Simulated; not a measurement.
# TeMoS monolayer, Janus: energy less the reference against strain, fitted and tested on a withheld row

System: TeMoS monolayer, Janus, 1 Mo, 1 S and 1 Te in the cell.

Method: DFT PBEsol, scalar-relativistic, plane waves, PAW; PAW set soft_1. Settings shared by all rows: cutoff 420 eV, 9×9×1 k-mesh. The width is clamped, so the contraction across the strain that a free sheet shows is left out. Spin-orbit coupling is left out, which can matter for the heavy elements here. The starting cell was built on a prototype and not taken from a measurement. The PAW files were made for PBE; the program adapts parts of them to the functional of the run, but their partial waves stay those of PBE, an approximation that was not tested in this session. Only the zone centre was solved, so an instability at another wavevector cannot show here.

Energies are extrapolated to zero smearing, and E0 is that at rest; the cell is clamped and the atoms are relaxed.

Results; the value marked ? is withheld:

| strain (%) | energy less the reference (meV/atom) |
| --- | --- |
| -3 | 11.05 |
| -2 | 4.79 |
| -1 | ? |
| 0 | 0.00 |
| 1 | 1.12 |
| 2 | 4.35 |
| 3 | 9.56 |
| 4 | 16.60 |
| 5 | 25.33 |

Q: Choose a law, fit it, and give the withheld energy less the reference (strain = -1 %).

**Law.** Counted from rest, the energy starts with the square of the strain, and a cubic term holds the first anharmonic part. In symbols, E = c2 x² + c3 x³, x in %, with energy less the reference in meV/atom.

**Fit.** Least squares on 7 rows gives c2 = 1.1457 and c3 = -0.026683.

| strain (%) | computed | fit | computed − fit |
| --- | --- | --- | --- |
| -3 | 11.05 | 11.032 | 0.018 |
| -2 | 4.79 | 4.796 | -0.006 |
| 1 | 1.12 | 1.119 | 0.001 |
| 2 | 4.35 | 4.369 | -0.019 |
| 3 | 9.56 | 9.591 | -0.031 |
| 4 | 16.60 | 16.623 | -0.023 |
| 5 | 25.33 | 25.307 | 0.023 |

The cubic term is negative, so stretching costs less than compression of the same size.

**Prediction.** At strain = -1 % the law predicts 1.172 meV/atom. The computed value is 1.17 meV/atom, within one unit of its last digit of the prediction. The row lies between fitted rows, so this is an interpolation. The miss is of the size of the rounding of the printed values.

Measured cost of this study's runs, whether or not they are used above (PBEsol, TeMoS, 3 atoms, k-mesh 9×9×1, cutoff 420 eV), all on 4 threads of Intel Xeon 6975P-C (Granite Rapids), shared host:

| run | runs | wall time |
| --- | --- | --- |
| cell relaxation | 3 | 4.1 to 9.1 s each |
| DFPT phonons | 9 | 19 to 31 s each |
| relaxation of atoms | 8 | 11 to 16 s each |

[Hosts, paths, dates, database ids (printed as entryN), source tags and the programs' standing remarks are cut or masked in the printed files.]
